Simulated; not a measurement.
# Cu(111) / 3 layers Ni(111) / Cu(111): resistance against film thickness, part 2 of 2

How does the resistance across the layers grow with the film in Cu(111) / 3 layers Ni(111) / Cu(111)?

unnamed code; plane-wave DFT, PBE, PAW files, collinear spin; ballistic transport by layer matching (Landauer), zero bias; PAW set soft_1.

So far. Step 2 (With 3 layers): Transmission over k1 and k2. At 0.0080 eV from the Fermi level, spin down.

### Step 2. With 3 layers (continued)

Spin density in the ca plane at fractional y = 0.000, with atoms of Cu and Ni within 0.2 Å of it.

Ten even steps from '0' (0.0 e/Å³) to '9' (1.3 e/Å³), each cell a mean:
```
00000000000000000000000000000000001551000000
00000000000000000000000000000000000110000000
00000000000000000000000000000000000000000000
00000000000000000000000000000000000000000000
00000000000000000000000000000000000000000000
00000000000000000000000000000000000000000000
00000000000000000000000000000000000330000000
00000000000000000000000000000000001991000000
```
Columns run along c (16.0 Å, from fractional 0.01 to 0.66 of the cell), rows up along a (2.6 Å). Atoms in or near the plane, at fractional coordinates: Cu at (0.04, 0.00), Cu at (0.30, 0.00), Ni at (0.54, 0.00).

Electrostatic potential energy in the ca plane at fractional y = 0.000, with atoms of Cu and Ni within 0.2 Å of it. With pseudopotentials it is smooth inside the atoms' cores, unlike the true potential.

Values in eV, 5 rows by 16 columns, each cell a mean:
```
-22 -16  17  17  18  16  -7 -29  15  17  18  16   3   3  16  17
  8  10  11  10  12   8  12   5  13   6  12   7  11   8  12   9
 16  16   6   4   8   2  17  16  11   0   8   2  16  16   8   3
 -4   0  14  13  15  13   6  -8  15  12  15  12   5   2  14  13
-28 -22  17  18  18  17 -12 -36  15  18  19  17   5   6  16  18
```
Columns run along c (16.0 Å, from fractional 0.01 to 0.66 of the cell; values clipped at the 3rd and 97th percentile), rows up along a (2.6 Å). Atoms in or near the plane, at fractional coordinates: Cu at (0.04, 0.00), Cu at (0.30, 0.00), Ni at (0.54, 0.00).

Valence density in the ca plane at fractional y = 0.000, with atoms of Cu and Ni within 0.2 Å of it. It is the smooth field of the valence electrons, not physical close to the nuclei.

Ten steps, logarithmic in the rise over the least value, from '0' (0 e/Å³) to '9' (58 e/Å³), each cell a mean:
```
26872000000000000158730000000000014884100000
13541000000000000024410000000000002442000000
00110001110001100001100011100111000110001110
00000001210012210000000012100121000000001210
00000001110001110000000011100111000000001110
02320000100000000013210001000010001331000100
15762000000000000147630000000000014773000000
27983000000000000169940000000000015995100000
```
Columns run along c (16.0 Å, from fractional 0.01 to 0.66 of the cell), rows up along a (2.6 Å). Atoms in or near the plane, at fractional coordinates: Cu at (0.04, 0.00), Cu at (0.30, 0.00), Ni at (0.54, 0.00).

The lead's potential steps by 5.5 meV from period to period, small in itself. The program estimates the junction's conductance to 1.9 % from the k-mesh, 0.8 % from the leads' distance from neutral and 1.6 % from their steps.

By hand: 1/G − 1/G_lead = 1/0.7920 − 1/1.081 = 0.338 fΩ m² with G in 10¹⁵ S/m²; the program, which takes the two spins apart, gives 0.314.

### Step 3. With 5 layers, film layers 5

The stack now holds 5 film layers; the k-mesh follows the cell, and the energies span -0.27 to 0.27 eV.

System of this step: Cu(111) / 5 layers Ni(111) / Cu(111). The cell holds 15 atoms: 10 Cu and 5 Ni. Its edges and angles: a = 2.556 Å, b = 2.556 Å, c = 30.538 Å, α = 90.0°, β = 90.0°, γ = 120.0°. It derives from Cu and Ni. Regions: lead, 10 atoms (10 Cu); films, 5 atoms (5 Ni). The structure is stacked along c, and the current runs across the ab planes.

File input.yaml:

```yaml
crystal:
  lattice:
    - [2.5561627297, 0.0, 0.0]
    - [-1.2780813649, 2.2137018601, 0.0]
    - [0.0, 0.0, 30.5383900955]
  atoms:
    - { symbol: Cu, position: [0.0, 0.0, 0.0341717118] }
    - { symbol: Cu, position: [0.3333333333, 0.6666666667, 0.1025151353] }
    - { symbol: Cu, position: [0.6666666667, 0.3333333333, 0.1708585589] }
    - { symbol: Cu, position: [0.0, 0.0, 0.2392019825] }
    - { symbol: Ni, position: [0.3333333333, 0.6666666667, 0.3050302707], spin: 1.0 }
    - { symbol: Ni, position: [0.6666666667, 0.3333333333, 0.3683434236], spin: 1.0 }
    - { symbol: Ni, position: [0.0, 0.0, 0.4316565764], spin: 1.0 }
    - { symbol: Ni, position: [0.3333333333, 0.6666666667, 0.4949697293], spin: 1.0 }
    - { symbol: Ni, position: [0.6666666667, 0.3333333333, 0.5582828822], spin: 1.0 }
    - { symbol: Cu, position: [0.0, 0.0, 0.6241111704] }
    - { symbol: Cu, position: [0.3333333333, 0.6666666667, 0.692454594] }
    - { symbol: Cu, position: [0.6666666667, 0.3333333333, 0.7607980175] }
    - { symbol: Cu, position: [0.0, 0.0, 0.8291414411] }
    - { symbol: Cu, position: [0.3333333333, 0.6666666667, 0.8974848647] }
    - { symbol: Cu, position: [0.6666666667, 0.3333333333, 0.9658282882] }
magnetization:
  spin_polarized: true
kpoints:
  mp_grid: { grid: [17, 17, 1] }
hamiltonian:
  xc: pbe
  pseudopotentials: { kind: paw, paw: { folder: soft_1 } }
scf:
  occupations: { method: fermi_dirac, width: 0.1 }
output:
  transmission:
    leads: [[0, 1]]
    kmesh: [32, 32]
    e_range: [-0.27, 0.27]
    de: 0.036
  write_potential: true
  write_density: true
  volumetric_format: npy
```

Started as:

```sh
$ dft run input.yaml --threads 4 --pin off --max-ram 8192MiB --backend cpu --events-out ev --progress --plain --runs-dir out
```

Numbers of over 12 decimals in the logs are rounded to 6 here.

The log of the run:

```text
[...]
Crystal: 15 atoms, lattice volume = 172.804 Å³
Basis set: ecut = 420 eV, 3445 PW (Γ)
Bands: 171, of which v1, the nominal top of the filled ones, is band 140 counted from 1 (139 counted from 0)
Symmetry: 12 space group operations
[...]
k-points: 33 of 289
[...]
Starting moments: Σ|m| = 5 μB on 5 of 15 sites
[...]
points     : 102, standing for a mesh of 32 x 32
[...]
filled         : 15.6 meV over the level at which it is neutral
    channels       : 7.880859e-1 up, 7.880859e-1 down
[...]
slowest decay  : 0.0514 /Å at (0.0938, 0.0000)
  junction   : crystal 0 to crystal 0, -1.39 to 27.06 Å
    transmission   : 6.094181e-1 up, 5.869152e-1 down
[...]
resistance     : 2.9034e-4 Ω µm² beyond half of each lead's own
[key lines of the parts left out:]
SCF converged after 27 iterations
Magnetization: 2.7567 μB (141.3783 up, 138.6217 down)
Free energy (F): -95450.451819 eV
Fermi energy:    16.807826 eV
```

Elapsed: 2.5 min, on 4 threads of Arm Neoverse V2, shared host; peak memory 1.9 GiB; 9.6 min of CPU time.

This step gave:

| Item | Value |
| --- | --- |
| free energy | -95450.4518 eV |
| energy at zero smearing | -95450.2650 eV |
| Fermi energy | 16.81 eV |
| magnetization | 2.757 μB |
| absolute magnetization | 3.219 μB |
| step of the lead's potential | 3 meV |
| lead conductance per cell | 0.7893 G₀ |
| conductance of the junction | 8.23e14 S/m² |
| junction conductance per cell | 0.6008 G₀ |
| estimated errors of the junction's conductance | 0.4, 0, 2.3, 1.1, 0.1 % (energy step, band edges, k-mesh, leads' steps, distance from neutral) |
| area resistance that the stack adds (contact term taken off, spin by spin) | 0.2903 fΩ m² |

Per spin. Transmission, zone mean against energy, zero at the Fermi level:

```csv
energy (eV),T up,T down
-0.270,0.551,0.529
-0.234,0.562,0.547
-0.198,0.568,0.553
-0.162,0.576,0.565
-0.126,0.578,0.590
-0.090,0.585,0.580
-0.054,0.591,0.620
-0.018,0.599,0.618
0.018,0.609,0.587
0.054,0.607,0.587
0.090,0.612,0.567
0.126,0.620,0.521
0.162,0.626,0.493
0.198,0.630,0.491
0.234,0.634,0.504
0.270,0.639,0.534
```

The conductance of the junction is 8.2e14 S/m², 3.9 % over the 7.9e14 S/m² of the last finished run, no more than the error estimates, leads' steps apart, of 1.9 and 2.3 % together.

### Step 4. With 6 layers, film layers 6

The stack now holds 6 film layers; the k-mesh follows the cell, and the energies span -0.27 to 0.27 eV.

System of this step: Cu(111) / 6 layers Ni(111) / Cu(111). The cell holds 15 atoms: 9 Cu and 6 Ni. Its edges and angles: a = 2.556 Å, b = 2.556 Å, c = 30.385 Å, α = 90.0°, β = 90.0°, γ = 120.0°. It derives from Cu and Ni. Regions: lead, 9 atoms (9 Cu); films, 6 atoms (6 Ni). The structure is stacked along c, and the current runs across the ab planes.

input.yaml, the sections that differ from step 3:

```yaml
crystal:
  lattice:
    - [2.5561627297, 0.0, 0.0]
    - [-1.2780813649, 2.2137018601, 0.0]
    - [0.0, 0.0, 30.3847737272]
  atoms:
    - { symbol: Cu, position: [0.0, 0.0, 0.0343444738] }
    - { symbol: Cu, position: [0.3333333333, 0.6666666667, 0.1030334213] }
    - { symbol: Cu, position: [0.6666666667, 0.3333333333, 0.1717223689] }
    - { symbol: Cu, position: [0.0, 0.0, 0.2404113165] }
    - { symbol: Ni, position: [0.3333333333, 0.6666666667, 0.3065724129], spin: 1.0 }
    - { symbol: Ni, position: [0.6666666667, 0.3333333333, 0.3702056582], spin: 1.0 }
    - { symbol: Ni, position: [0.0, 0.0, 0.4338389036], spin: 1.0 }
    - { symbol: Ni, position: [0.3333333333, 0.6666666667, 0.4974721489], spin: 1.0 }
    - { symbol: Ni, position: [0.6666666667, 0.3333333333, 0.5611053942], spin: 1.0 }
    - { symbol: Ni, position: [0.0, 0.0, 0.6247386395], spin: 1.0 }
    - { symbol: Cu, position: [0.3333333333, 0.6666666667, 0.690899736] }
    - { symbol: Cu, position: [0.6666666667, 0.3333333333, 0.7595886835] }
    - { symbol: Cu, position: [0.0, 0.0, 0.8282776311] }
    - { symbol: Cu, position: [0.3333333333, 0.6666666667, 0.8969665787] }
    - { symbol: Cu, position: [0.6666666667, 0.3333333333, 0.9656555262] }
# magnetization, kpoints, hamiltonian, scf, output: as in step 3
```

The log of the run:

```text
[...]
Crystal: 15 atoms, lattice volume = 171.935 Å³
Basis set: ecut = 420 eV, 3419 PW (Γ)
Bands: 171, of which v1, the nominal top of the filled ones, is band 140 counted from 1 (139 counted from 0)
Symmetry: 12 space group operations
[...]
k-points: 33 of 289
[...]
Starting moments: Σ|m| = 6 μB on 6 of 15 sites
[...]
points     : 102, standing for a mesh of 32 x 32
[...]
filled         : 14.8 meV over the level at which it is neutral
    channels       : 7.880859e-1 up, 7.880859e-1 down
[...]
slowest decay  : 0.0513 /Å at (0.0938, 0.0000)
  junction   : crystal 0 to crystal 0, -0.70 to 27.60 Å
    transmission   : 6.020706e-1 up, 5.720769e-1 down
[...]
resistance     : 3.1533e-4 Ω µm² beyond half of each lead's own
[key lines of the parts left out:]
SCF converged after 26 iterations
Magnetization: 3.3958 μB (141.1979 up, 137.8021 down)
Free energy (F): -94664.982554 eV
Fermi energy:    16.899719 eV
```

Elapsed: 2.4 min, on 4 threads; peak memory 1.9 GiB; 9.2 min of CPU time.

This step gave:

| Quantity | Value |
| --- | --- |
| free energy | -94664.9826 eV |
| energy at zero smearing | -94664.7738 eV |
| Fermi energy | 16.90 eV |
| magnetization | 3.396 μB |
| absolute magnetization | 3.944 μB |
| step of the lead's potential | 4.9 meV |
| conductance of the junction | 8.04e14 S/m² |
| junction conductance per cell | 0.5875 G₀ |
| estimated errors of the junction's conductance | 0, 0.1, 2, 2, 0.3 % (energy step, band edges, k-mesh, leads' steps, distance from neutral) |
| area resistance that the stack adds (contact term taken off, spin by spin) | 0.3153 fΩ m² |

Per spin. Table of transmission, zone mean by energy, zero at the Fermi level:

```csv
energy (eV),T up,T down
-0.270,0.556,0.548
-0.234,0.547,0.537
-0.198,0.571,0.557
-0.162,0.577,0.613
-0.126,0.581,0.582
-0.090,0.590,0.571
-0.054,0.596,0.609
-0.018,0.604,0.578
0.018,0.602,0.572
0.054,0.602,0.568
0.090,0.620,0.546
0.126,0.631,0.533
0.162,0.634,0.496
0.198,0.637,0.489
0.234,0.641,0.504
0.270,0.646,0.522
```

The conductance of the junction is 8.0e14 S/m², 2.2 % under the 8.2e14 S/m² of the last finished run, within the error estimates, leads' steps apart, of 2.3 and 2 %.

### Step 5. With 8 layers, film layers 8

The stack now holds 8 film layers; the k-mesh follows the cell, and the energies span -0.27 to 0.27 eV.

System of this step: Cu(111) / 8 layers Ni(111) / Cu(111). The cell holds 18 atoms: 10 Cu and 8 Ni. Its edges and angles: a = 2.556 Å, b = 2.556 Å, c = 36.339 Å, α = 90.0°, β = 90.0°, γ = 120.0°. It derives from Cu and Ni. Regions: lead, 10 atoms (10 Cu); films, 8 atoms (8 Ni). The structure is stacked along c, and the current runs across the ab planes.

input.yaml, the sections that differ from step 4:

```yaml
crystal:
  lattice:
    - [2.5561627297, 0.0, 0.0]
    - [-1.2780813649, 2.2137018601, 0.0]
    - [0.0, 0.0, 36.3388353781]
  atoms:
    - { symbol: Cu, position: [0.0, 0.0, 0.0287171852] }
    - { symbol: Cu, position: [0.3333333333, 0.6666666667, 0.0861515555] }
    - { symbol: Cu, position: [0.6666666667, 0.3333333333, 0.1435859259] }
    - { symbol: Cu, position: [0.0, 0.0, 0.2010202962] }
    - { symbol: Ni, position: [0.3333333333, 0.6666666667, 0.2563409999], spin: 1.0 }
    - { symbol: Ni, position: [0.6666666667, 0.3333333333, 0.309548037], spin: 1.0 }
    - { symbol: Ni, position: [0.0, 0.0, 0.3627550741], spin: 1.0 }
    - { symbol: Ni, position: [0.3333333333, 0.6666666667, 0.4159621111], spin: 1.0 }
    - { symbol: Ni, position: [0.6666666667, 0.3333333333, 0.4691691482], spin: 1.0 }
    - { symbol: Ni, position: [0.0, 0.0, 0.5223761853], spin: 1.0 }
    - { symbol: Ni, position: [0.3333333333, 0.6666666667, 0.5755832223], spin: 1.0 }
    - { symbol: Ni, position: [0.6666666667, 0.3333333333, 0.6287902594], spin: 1.0 }
    - { symbol: Cu, position: [0.0, 0.0, 0.6841109631] }
    - { symbol: Cu, position: [0.3333333333, 0.6666666667, 0.7415453334] }
    - { symbol: Cu, position: [0.6666666667, 0.3333333333, 0.7989797038] }
    - { symbol: Cu, position: [0.0, 0.0, 0.8564140741] }
    - { symbol: Cu, position: [0.3333333333, 0.6666666667, 0.9138484445] }
    - { symbol: Cu, position: [0.6666666667, 0.3333333333, 0.9712828148] }
# magnetization, kpoints, hamiltonian, scf, output: as in step 4
```

The log of the run:

```text
[...]
Crystal: 18 atoms, lattice volume = 205.626 Å³
Basis set: ecut = 420 eV, 4111 PW (Γ)
Bands: 206, of which v1, the nominal top of the filled ones, is band 167 counted from 1 (166 counted from 0)
Symmetry: 12 space group operations
[...]
k-points: 33 of 289
[...]
Starting moments: Σ|m| = 8 μB on 8 of 18 sites
[...]
points     : 102, standing for a mesh of 32 x 32
[...]
filled         : 16.2 meV over the level at which it is neutral
    channels       : 7.880859e-1 up, 7.880859e-1 down
[...]
slowest decay  : 0.0519 /Å at (0.0938, 0.0000)
  junction   : crystal 0 to crystal 0, -1.39 to 32.86 Å
    transmission   : 5.922258e-1 up, 6.072083e-1 down
[...]
resistance     : 3.0073e-4 Ω µm² beyond half of each lead's own
[key lines of the parts left out:]
SCF converged after 28 iterations
Magnetization: 4.6644 μB (169.3322 up, 164.6678 down)
Free energy (F): -112969.605203 eV
Fermi energy:    16.969164 eV
```

Run time: 3.6 min. Hardware: 4 threads; peak memory 2.5 GiB.

This step gave:

* free energy: -112969.6052 eV
* energy at zero smearing: -112969.3372 eV
* Fermi energy: 16.97 eV
* magnetization: 4.664 μB
* absolute magnetization: 5.379 μB
* step of the lead's potential: 2.9 meV
* lead conductance per cell: 0.7894 G₀
* conductance of the junction: 8.16e14 S/m²
* junction conductance per cell: 0.5957 G₀
* estimated errors of the junction's conductance: 0.3, 0.5, 2.1, 1.6, 0.1 % (energy step, band edges, k-mesh, leads' steps, distance from neutral)
* area resistance that the stack adds (contact term taken off, spin by spin): 0.3007 fΩ m²

Per spin. The transmission, zone mean by energy, zero at the Fermi level:

```csv
energy (eV),T up,T down
-0.270,0.546,0.529
-0.234,0.533,0.526
-0.198,0.560,0.550
-0.162,0.571,0.530
-0.126,0.574,0.548
-0.090,0.583,0.589
-0.054,0.591,0.596
-0.018,0.597,0.611
0.018,0.592,0.607
0.054,0.612,0.554
0.090,0.614,0.538
0.126,0.627,0.532
0.162,0.640,0.512
0.198,0.643,0.487
0.234,0.650,0.484
0.270,0.643,0.502
```

The conductance of the junction is 8.2e14 S/m², 1.4 % over the 8.0e14 S/m² of the last finished run, within the error estimates, leads' steps apart, of 2 and 2.1 %.

### Step 6. With 10 layers, film layers 10

The stack now holds 10 film layers; the k-mesh follows the cell, and the energies span -0.27 to 0.27 eV.

System of this step: Cu(111) / 10 layers Ni(111) / Cu(111). The cell holds 18 atoms: 8 Cu and 10 Ni. Cell: a = 2.556 Å, b = 2.556 Å, c = 36.032 Å, α = 90.0°, β = 90.0°, γ = 120.0°. It derives from Cu and Ni. Regions: lead, 8 atoms (8 Cu); films, 10 atoms (10 Ni). The structure is stacked along c, and the current runs across the ab planes.

input.yaml, the sections that differ from step 5:

```yaml
crystal:
  lattice:
    - [2.5561627297, 0.0, 0.0]
    - [-1.2780813649, 2.2137018601, 0.0]
    - [0.0, 0.0, 36.0316026416]
  atoms:
    - { symbol: Cu, position: [0.0, 0.0, 0.0289620496] }
    - { symbol: Cu, position: [0.3333333333, 0.6666666667, 0.0868861489] }
    - { symbol: Cu, position: [0.6666666667, 0.3333333333, 0.1448102482] }
    - { symbol: Cu, position: [0.0, 0.0, 0.2027343475] }
    - { symbol: Ni, position: [0.3333333333, 0.6666666667, 0.2585267575], spin: 1.0 }
    - { symbol: Ni, position: [0.6666666667, 0.3333333333, 0.312187478], spin: 1.0 }
    - { symbol: Ni, position: [0.0, 0.0, 0.3658481986], spin: 1.0 }
    - { symbol: Ni, position: [0.3333333333, 0.6666666667, 0.4195089192], spin: 1.0 }
    - { symbol: Ni, position: [0.6666666667, 0.3333333333, 0.4731696397], spin: 1.0 }
    - { symbol: Ni, position: [0.0, 0.0, 0.5268303603], spin: 1.0 }
    - { symbol: Ni, position: [0.3333333333, 0.6666666667, 0.5804910808], spin: 1.0 }
    - { symbol: Ni, position: [0.6666666667, 0.3333333333, 0.6341518014], spin: 1.0 }
    - { symbol: Ni, position: [0.0, 0.0, 0.687812522], spin: 1.0 }
    - { symbol: Ni, position: [0.3333333333, 0.6666666667, 0.7414732425], spin: 1.0 }
    - { symbol: Cu, position: [0.6666666667, 0.3333333333, 0.7972656525] }
    - { symbol: Cu, position: [0.0, 0.0, 0.8551897518] }
    - { symbol: Cu, position: [0.3333333333, 0.6666666667, 0.9131138511] }
    - { symbol: Cu, position: [0.6666666667, 0.3333333333, 0.9710379504] }
# magnetization, kpoints, hamiltonian, scf, output: as in step 5
```

The log of the run:

```text
[...]
Crystal: 18 atoms, lattice volume = 203.888 Å³
Basis set: ecut = 420 eV, 4087 PW (Γ)
Bands: 206, of which v1, the nominal top of the filled ones, is band 166 counted from 1 (165 counted from 0)
Symmetry: 12 space group operations
[...]
k-points: 33 of 289
[...]
Starting moments: Σ|m| = 10 μB on 10 of 18 sites
[...]
points     : 102, standing for a mesh of 32 x 32
[...]
filled         : 19.0 meV over the level at which it is neutral
    channels       : 7.880859e-1 up, 7.880859e-1 down
[...]
slowest decay  : 0.0529 /Å at (0.0938, 0.0000)
  junction   : crystal 0 to crystal 0, 0.70 to 34.64 Å
    transmission   : 5.999750e-1 up, 5.846095e-1 down
[...]
resistance     : 3.2659e-4 Ω µm² beyond half of each lead's own
[key lines of the parts left out:]
SCF converged after 30 iterations
Magnetization: 5.9164 μB (168.9582 up, 163.0418 down)
Free energy (F): -111398.667918 eV
Fermi energy:    17.126415 eV
```

The job ended after 3.9 min (4 threads; peak memory 2.5 GiB; 15 min of CPU time).

This step gave:

* free energy: -111398.6679 eV
* energy at zero smearing: -111398.3576 eV
* Fermi energy: 17.13 eV
* magnetization: 5.916 μB
* absolute magnetization: 6.805 μB
* step of the lead's potential: 4.9 meV
* lead conductance per cell: 0.7895 G₀
* conductance of the junction: 7.97e14 S/m²
* junction conductance per cell: 0.5822 G₀
* estimated errors of the junction's conductance: 0, 1, 2.3, 3.7, 0.8 % (energy step, band edges, k-mesh, leads' steps, distance from neutral)
* area resistance that the stack adds (contact term taken off, spin by spin): 0.3266 fΩ m²

Per spin. Transmission, zone mean against energy, zero at the Fermi level:

```csv
energy (eV),T up,T down
-0.270,0.556,0.507
-0.234,0.547,0.548
-0.198,0.560,0.517
-0.162,0.571,0.525
-0.126,0.579,0.595
-0.090,0.585,0.557
-0.054,0.585,0.547
-0.018,0.593,0.540
0.018,0.600,0.585
0.054,0.607,0.599
0.090,0.625,0.565
0.126,0.626,0.547
0.162,0.630,0.514
0.198,0.630,0.486
0.234,0.639,0.497
0.270,0.636,0.479
```

The conductance of the junction is 8.0e14 S/m², 2.3 % under the 8.2e14 S/m² of the last finished run, within the error estimates, leads' steps apart, of 2.1 and 2.3 %.

### Step 7. The ladder

Times are for 4 threads of Arm Neoverse V2, shared host. Results by setting:

```csv
no.,film layers,"area resistance that the stack adds (contact term taken off, spin by spin) (fΩ m²)",conductance of the junction (S/m²),time,memory (GiB)
1,3,0.3136,7.92e14,2.8 min,1.3
2,5,0.2903,8.23e14,2.5 min,1.9
3,6,0.3153,8.04e14,2.4 min,1.9
4,8,0.3007,8.16e14,3.6 min,2.5
5,10,0.3266,7.97e14,3.9 min,2.5
```

### Step 8. What came out

- area resistance, 3 layers: 0.314 fΩ m²
- area resistance, 5 layers: 0.290 fΩ m²
- area resistance, 6 layers: 0.315 fΩ m²
- area resistance, 8 layers: 0.301 fΩ m²
- area resistance, 10 layers: 0.327 fΩ m²

In words: The stack adds 0.31 fΩ m² with 3 layers and 0.33 fΩ m² with 10. From 5 layers on no step exceeds the two runs' error estimates together, as expected where only the two interfaces scatter; half the mean, 0.15 fΩ m², is a rough coherent figure for one interface. Atoms sit on ideal sites and aren't relaxed. One magnetic start was tried, and the two spins conduct in parallel without mixing. Ni(111) is stretched by 2.6 % in plane to fit Cu(111), at its own atomic volume. 1 further run is left out: refused by the program, or repeats without effect or without named leads.

[Logs are printed without paths, hosts, clocks, repeated set-up lines and the standing remarks that a program may print on its own settings, such as how far it seeks lower states.]

[Hosts, paths, dates, database ids (printed as entryN), source tags and the programs' standing remarks are cut or masked in the printed files.]
